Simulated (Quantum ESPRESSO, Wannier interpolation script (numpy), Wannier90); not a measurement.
# 2H MoBrI monolayer: intrinsic Hall effects, part 3 of 3

Wanted: a Wannier model of 2H MoBrI monolayer with spin–orbit coupling, checked against the run, and its Hall response.

Quantum ESPRESSO and Wannier90; PBE, plane waves, spinors with spin–orbit coupling; Wannier interpolation.

So far. Step 3 (Relaxation): Over 5 geometries the lattice constant goes from 3.677 to 3.679 Å and the thickness between the outer atoms from 3.52 to 3.52 Å; the total force ends at 0.0079 eV/Å. Step 4 (Self-consistent run): The run ends ferromagnetic, in the typed pattern.

## (10) Sums over the zone

Level of this step: Wannier interpolation of PBE plane-wave DFT on spinors with spin-orbit coupling, PseudoDojo norm-conserving fully relativistic potentials; rigid bands, intrinsic parts; majority spin along the axis (Wannier interpolation script (numpy)).

The Berry curvature peaks sharply where spin–orbit coupling splits states near the Fermi energy, so the sum is repeated on finer meshes, and a temperature smooths the occupation step.

A script takes Wannier90's subspace and gauge as they are, with no iterations of its own, and reads the exact spin matrices. Pairs of states closer than 0.02 eV are damped in the spin and orbital sums (the key broadening serves the optics alone). Meshes are rounded to multiples of the Wannier mesh, and the results are averaged over the point group, which imposes its zeros and equalities. The cell holds 16.7 Å along the normal, vacuum included. Logs give S/cm of that cell; tables and results give the sheet's conductance, and components with a current or field along the normal have no meaning. The axis is that of the majority spin, which the programs print as a positive magnetization.

berry.in reads:

```
seed = w
model = wannier90
reduce_mesh = true
fermi_energy = 1.70503
temperature = 100
threads = 4
electrons = 20
moments = 0.000 -0.000 1.541  -0.000 0.000 0.073  0.000 -0.000 0.006
meshes = 52 52 1  108 108 1  164 164 1
outer_window = -15.36 19.05
frozen_window = -15.36 4.62
broadening = 0.1
plane = -0.5 -0.5 -0.0  1 0 0  0 1 0
plane_points = 61
node_window = 0.2
node_mesh = 14
filled_bands = 20
```

Run with:

```bash
> python berry.py berry.in
```

The program printed:

```text
Wannier interpolation of Berry-phase quantities

 bands 94, functions 28, k-points 16 (4 4 1), neighbours 8
 states in the outer window: 81 to 93; frozen: 26 to 28
 subspace: Omega_I = 37.0558 A^2 [...]; least singular value of the projections 2.05e-01; [...]; share on the trial orbitals 0.9259
 total spread 50.3484 A^2
   n      centre (A)                     spread (A^2)
   1    0.0000    0.0000    7.5617     4.2648
   2   -0.0001    0.0000    7.3246     3.4291
   3    0.0000    0.0000    8.3124     1.4508
   4    0.0000    0.0000    8.3268     1.6924
   5    0.0000    0.0034    8.3272     1.4333
   6    0.0000   -0.0022    8.3135     1.6334
[...]
sums are averaged over 6 operations of the point group (3 with time reversal)
 Fermi level of the model for 20 electrons at 100 K: 1.7024 eV (-3 meV from the typed one)
 model ready after 1 s

 anomalous Hall conductivity at the Fermi level (S/cm)
   mesh            T = 0: yz          zx          xy    |  T: yz          zx          xy       seconds   points summed
   52   52    1          0.0         0.0      -148.9  |         0.0         0.0      -146.7       1.1      2704
  108  108    1          0.0         0.0      -150.5  |         0.0         0.0      -146.7       0.9      2176
  164  164    1          0.0         0.0      -149.7  |         0.0         0.0      -146.5       1.9      4816
 mesh 52 52 1: spin Hall z:xy x:yz y:zx      67.9      -1.5      -6.1; orbital     242.7    -138.3     384.6; Nernst   0.000   0.000   0.309
 mesh 108 108 1: spin Hall z:xy x:yz y:zx      67.9      -1.5      -6.0; orbital     243.1    -138.3     384.6; Nernst   0.000   0.000   0.309
 mesh 164 164 1: spin Hall z:xy x:yz y:zx      67.8      -1.5      -6.1; orbital     242.9    -138.5     384.4; Nernst   0.000   0.000   0.310
 largest part removed by the averaging on the shifted mesh 52 52 1 (noise of model and mesh): ahc 0, shc 0, ohc 1

 at the Fermi level, T = 100 K: states below 20.000, density of states 2.983 /eV a cell
 anomalous Nernst conductivity yz zx xy (A/(m K)):     0.000     0.000     0.310
 plasma energies xx yy zz (eV):    1.209    1.209    0.000
 spin moment of the model (muB):    0.000    0.000    1.994
 orbital moment about the atoms (muB):   0.0000   0.0000  -0.0675
 spin Hall conductivity ((hbar/e) S/cm); rows current, columns field
   x         5.4        0.0        0.0
             0.0       -5.4       -1.5
             0.0        6.1        0.0
   y         0.0       -5.4        1.5
            -5.4        0.0        0.0
            -6.1        0.0        0.0
   z         0.0       67.8        0.0
           -67.8        0.0        0.0
             0.0        0.0        0.0
 orbital (atom-centred) Hall conductivity ((hbar/e) S/cm); rows current, columns field
   x       174.7        0.0        0.0
             0.0     -174.7     -138.5
             0.0     -384.4        0.0
   y         0.0     -174.7      138.5
          -174.7        0.0        0.0
           384.4        0.0        0.0
   z         0.0      242.9        0.0
          -242.9        0.0        0.0
             0.0        0.0        0.0
 Berry curvature dipole D_ab:   0.0000  -0.0048   0.0000   0.0048   0.0000   0.0000   0.0000   0.0000   0.0000

[...]
curvature map on 61 x 61 points: largest |Omega| x y z (A^2)        4.1        3.8       37.4

 touching points of neighbouring bands within 0.2 eV: 0 found (0 s; the search isn't exhaustive)
    k (fractional)              lower band  E-EF (eV)  Chern number

 hybrid Wannier centres of the lowest 20 bands of the model
   normal  place   least direct gap (eV)   Chern number
   b3      0.0          0.040                  0

 done after 7 s
```

Wall time 7.8 s (4 threads of Arm Neoverse V1, shared host); peak memory 0.14 GiB; 21 s of CPU time.

The model follows the run's bands within 1.5 eV of the Fermi energy to 27 meV r.m.s. and 96 meV at worst, inside the 50 and 400 meV that were set as limits.

On the meshes from coarse to fine the Hall conductance at 100 K reads -0.631, -0.631 and -0.630 e²/h. The last step changes it by under 1 %, so at the Fermi energy the sum has settled for this model.

On the meshes from coarse to fine the spin Hall component z:xy at 100 K reads 0.292, 0.292 and 0.292 (hbar/e) e²/h. The last step changes it by under 1 %, so at the Fermi energy the sum has settled for this model.

Table of hybrid Wannier centre by k along the second vector; 7 of 20 lines; values in fraction of the first vector:

```csv
k along the second vector,1,2,3,4,5,6,7
0.00,0.083,0.192,0.242,0.255,0.294,0.315,0.318
0.05,0.074,0.194,0.24,0.256,0.291,0.314,0.318
0.10,0.054,0.203,0.24,0.26,0.285,0.31,0.315
0.15,0.0310,0.217,0.242,0.265,0.277,0.305,0.311
0.20,0.015,0.231,0.245,0.268,0.27,0.3,0.307
0.25,0.009,0.239,0.249,0.268,0.269,0.298,0.304
0.30,0.0100,0.236,0.25,0.267,0.275,0.299,0.303
0.35,0.012,0.23,0.246,0.265,0.282,0.3,0.303
0.40,0,0.011,0.225,0.243,0.262,0.289,0.302
0.45,0.009,0.221,0.241,0.262,0.295,0.303,0.306
0.50,0.009,0.22,0.24,0.262,0.297,0.304,0.308
0.55,0.008,0.221,0.241,0.262,0.294,0.303,0.306
0.60,0,0.005,0.225,0.244,0.264,0.287,0.302
0.65,0.007,0.23,0.248,0.267,0.28,0.301,0.303
0.70,0.0240,0.238,0.252,0.269,0.275,0.3,0.303
0.75,0.016,0.246,0.253,0.263,0.269,0.3,0.304
0.80,0.018,0.241,0.251,0.262,0.267,0.302,0.306
0.85,0.0400,0.224,0.248,0.26,0.275,0.305,0.309
0.90,0.067,0.209,0.245,0.257,0.285,0.31,0.313
0.95,0.0810,0.197,0.243,0.255,0.292,0.313,0.316
1.00,0.083,0.192,0.242,0.255,0.294,0.315,0.318
```

The lowest 20 bands of the model come within 40 meV of the next, too close against the model's miss for its index to be trusted.

T = 100 K, mesh [164, 164, 1]. Table of anomalous Hall conductivity, xy by shift of the Fermi energy, zero at the neutral filling:

| shift of the Fermi energy (eV) | anomalous Hall conductivity, xy (e²/h) |
| --- | --- |
| -1.50 | 0.192 |
| -1.35 | 0.052 |
| -1.20 | -0.02 |
| -1.05 | -0.107 |
| -0.95 | -0.083 |
| -0.80 | -0.073 |
| -0.65 | -0.03 |
| -0.50 | -0.056 |
| -0.35 | -1.97 |
| -0.20 | -0.996 |
| -0.05 | -0.247 |
| 0.00 | -0.63 |
| 0.05 | -0.775 |
| 0.20 | -0.897 |
| 0.35 | -0.854 |
| 0.50 | 0.056 |
| 0.65 | 0.364 |
| 0.80 | 1.08 |
| 0.95 | 1.91 |
| 1.05 | 1.52 |
| 1.20 | 1.73 |
| 1.35 | 0.373 |
| 1.50 | 0.807 |

T = 100 K, mesh [164, 164, 1]. Table of spin Hall conductivity, z:xy by shift of the Fermi energy, zero at the neutral filling:

| shift of the Fermi energy (eV) | spin Hall conductivity, z:xy ((hbar/e) e²/h) |
| --- | --- |
| -1.50 | -0.087 |
| -1.40 | -0.047 |
| -1.35 | -0.018 |
| -1.25 | 0.005 |
| -1.20 | -0.002 |
| -1.10 | -0.021 |
| -1.00 | -0.043 |
| -0.95 | -0.03 |
| -0.85 | -0.024 |
| -0.75 | -0.037 |
| -0.70 | -0.057 |
| -0.60 | -0.067 |
| -0.55 | -0.102 |
| -0.45 | -0.002 |
| -0.35 | 0.75 |
| -0.30 | 0.337 |
| -0.20 | 0.416 |
| -0.10 | 0.074 |
| -0.05 | 0.102 |
| 0.00 | 0.292 |
| 0.05 | 0.363 |
| 0.10 | 0.384 |
| 0.20 | 0.419 |
| 0.30 | 0.464 |
| 0.35 | 0.406 |
| 0.45 | 0.201 |
| 0.55 | 0.406 |
| 0.60 | 0.284 |
| 0.70 | 0.447 |
| 0.75 | 0.88 |
| 0.85 | 0.781 |
| 0.95 | 0.149 |
| 1.00 | 0.442 |
| 1.10 | 0.538 |
| 1.20 | 0.788 |
| 1.25 | 0.722 |
| 1.35 | 0.163 |
| 1.40 | 0.04 |
| 1.50 | 0.373 |

Sign(Ω) log10(1 + |Ω|/Å²), Ω along z of the filled states over k along [1.0, 0.0, 0.0] and k along [0.0, 1.0, 0.0].

Ten even steps from '_' (-1.50) to '@' (1.34), each cell a mean:
```
++==----::::::::::::::------==****######################****
****======----------------====****########%%%%%%%%##########
##****++====------------====++++****######%%%%@@@@%%%%######
##******++====--::::::----==++++******####%%%%@@@@@@%%%%%%##
##********++++==--::::::--==++++********####%%%%@@@@@@%%%%##
####**********++++--------==++************####%%%%%%%%%%%%##
####**########%%####********##%%##########**####%%######%%##
##****######%%@@%%%%%%%%%%%%%%%%%%@@%%%%####****############
##******####%%@@@@@@@@@@%%%%%%@@@@@@@@@@%%##******##########
************##%%@@@@@@%%++****++##@@@@@@%%##************####
******++++****##%%%%@@%%++++++++++##@@%%%%##****++++********
================++##%%%%##****++****%%%%%%**++==============
--------======------++##%%%%**++++++%%%%##++------========--
::--------------::::::--**%%@@######@@%%##==--::::--------::
::------::::------::::::--**%%%%@@@@@@%%%%++--::::::------::
::::::::::::::::----::::::==**%%%%@@@@@@%%##==::::::----::::
::::::....::::::::--------==++##%%%%@@@@%%##++==--------::::
::::::..____..::::::------==++++**##%%%%%%##**++====------::
::::::..______..::::::--====++++****########******++====--::
::----::........::--------==++++******######********++====--
--------::::::::::----------==++**********************++==--
==----::::::::::::::::::----==****####################****++
```
Columns: k along [1.0, 0.0, 0.0] from -0.5 to 0.5; rows upwards: k along [0.0, 1.0, 0.0] from -0.5 to 0.5.

## (11) Size in conductance quanta

The log gives -146.5 S/cm for a cell 16.67 Å high. A sheet's conductance is that value times the height: -146.5 S/cm × 16.67×10⁻⁸ cm = -2.442×10⁻⁵ S. One quantum is e²/h = 3.874×10⁻⁵ S, so the sheet carries -0.630 e²/h, whatever the vacuum.

## (12) Results

| Item | Value |
| --- | --- |
| state | ferromagnetic |
| anomalous Hall conductivity at 100 K, σ_xy | -0.63 e²/h |
| anomalous Nernst conductivity at 100 K | 0.52 nA/K, in doubt |
| spin Hall conductivity z:xy (spin:current,field) at 100 K | 0.292 (hbar/e) e²/h |
| Wannier functions | 28, miss along the path 27 meV r.m.s. near the Fermi energy |

What this shows: At 100 K the intrinsic Hall conductivity of the sheet is -0.63 e²/h. The spin Hall conductivity z:xy is 0.292 (hbar/e) e²/h. In doubt: the Nernst value (not checked against a second model). A shift of the Fermi energy by ±0.1 eV moves the largest component between -0.821 and -0.192 e²/h, so doping, disorder or another functional can change it much. The curvature on the map reaches about 37 Å². In the results only the spin Hall component with the spin along the moments is given; where spin–orbit splittings are small, it also hangs on the damping of close pairs (0.02 eV here). Only the intrinsic part is computed; wherever there are carriers, scattering adds side-jump and skew parts of either sign. The typed magnetic state was kept; it was not shown to be the lowest, and a real sample may order otherwise. Without a Hubbard U, semilocal functionals describe the d shells of such compounds poorly.

[Logs and program files are shortened in this print: banners, set-up blocks, solver, clock and traceback lines can be left out without a mark of their own.]

[Logs are printed without paths, hosts, clocks, repeated set-up lines and the standing remarks that a program may print on its own settings, such as how far it seeks lower states.]

[Hosts, paths, dates, database ids (printed as entryN), source tags and the programs' standing remarks are cut or masked in the printed files.]

[Where a cell is said to come from a database of computed structures, the database is the Materials Project.]

[Lattice constants of own cells that a recipe calls measured were typed without a cited source.]

[This study's Quantum ESPRESSO runs used version 7.5.]
